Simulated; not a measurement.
## black phosphorene bilayer, AB: gap against applied field, fitted and tested on a withheld row

System: black phosphorene bilayer, AB, 8 P in the cell. Cell as run: a = 4.320, b = 3.306, c = 25.238 Å, angles 90.0, 90.0, 90.0°, 8 atoms. From the study “Black phosphorene bilayer (AB) in a perpendicular field”.

Method: plane-wave DFT, PBE-D3(BJ), built-in PAW; response to a field along the normal, atoms held. The program's warnings: xc potential rough in thin density. Semilocal functionals give gaps that are too small, and excitons are not included.

The smaller of the gaps on the path and on the k-mesh, counted as 0 under 0.03 eV.

Computed values, one withheld:

| applied field (V/Å) | gap (eV) |
| --- | --- |
| -0.4 | 0.0648 |
| -0.3 | 0.0764 |
| -0.2 | 0.0849 |
| -0.1 | ? |
| -0.05 | 0.0914 |
| 0 | 0.0918 |
| 0.05 | 0.0914 |
| 0.1 | 0.0901 |
| 0.2 | 0.0849 |
| 0.3 | 0.0764 |
| 0.4 | 0.0648 |

Q: Choose a law, fit it, and give the withheld gap (applied field = -0.1 V/Å).

**Law.** A field shifts band edges to first order where they sit on different layers and to second order through mixing, so the gap is fitted as a parabola in the field. In symbols, E_g = c0 + c1 F + c2 F², with gap in eV.

**Fit.** Least squares on 10 rows gives c0 = 0.091746, c1 = 7.4625e-6 and c2 = -0.169003.

| applied field (V/Å) | computed | fit | computed − fit |
| --- | --- | --- | --- |
| -0.4 | 0.0648 | 0.06470 | 0.00010 |
| -0.3 | 0.0764 | 0.07653 | -0.00013 |
| -0.2 | 0.0849 | 0.08498 | -0.00008 |
| -0.05 | 0.0914 | 0.09132 | 0.00008 |
| 0 | 0.0918 | 0.09175 | 0.00005 |
| 0.05 | 0.0914 | 0.09132 | 0.00008 |
| 0.1 | 0.0901 | 0.09006 | 0.00004 |
| 0.2 | 0.0849 | 0.08499 | -0.00009 |
| 0.3 | 0.0764 | 0.07654 | -0.00014 |
| 0.4 | 0.0648 | 0.06471 | 0.00009 |

The linear term is 7.5e-6 eV per V/Å and the quadratic one -0.169 eV per (V/Å)².

**Prediction.** At applied field = -0.1 V/Å the law predicts 0.09006 eV. The computed value is 0.0901 eV, within one unit of its last digit of the prediction. The row lies between fitted rows, so this is an interpolation. The miss is of the size of the rounding of the printed values.

Measured cost of this study's runs, whether or not they are used above (PBE-D3(BJ), P, 8 atoms, k-mesh 10×14×1, cutoff 420 eV), all on 2 threads of Intel Xeon at 2.50GHz (Skylake/Cascade Lake), shared host:

| run | runs | wall time |
| --- | --- | --- |
| SCF, bands and DOS | 1 | 90 s |
| SCF and bands | 10 | 88 to 98 s each |

[Hosts, paths, dates, database ids (printed as entryN), source tags and the programs' standing remarks are cut or masked in the printed files.]

[Maps of the electrostatic potential energy from the program leave out the sawtooth potential of an applied field or a dipole correction, so their vacuum need not be flat; planar profiles and work functions include it.]
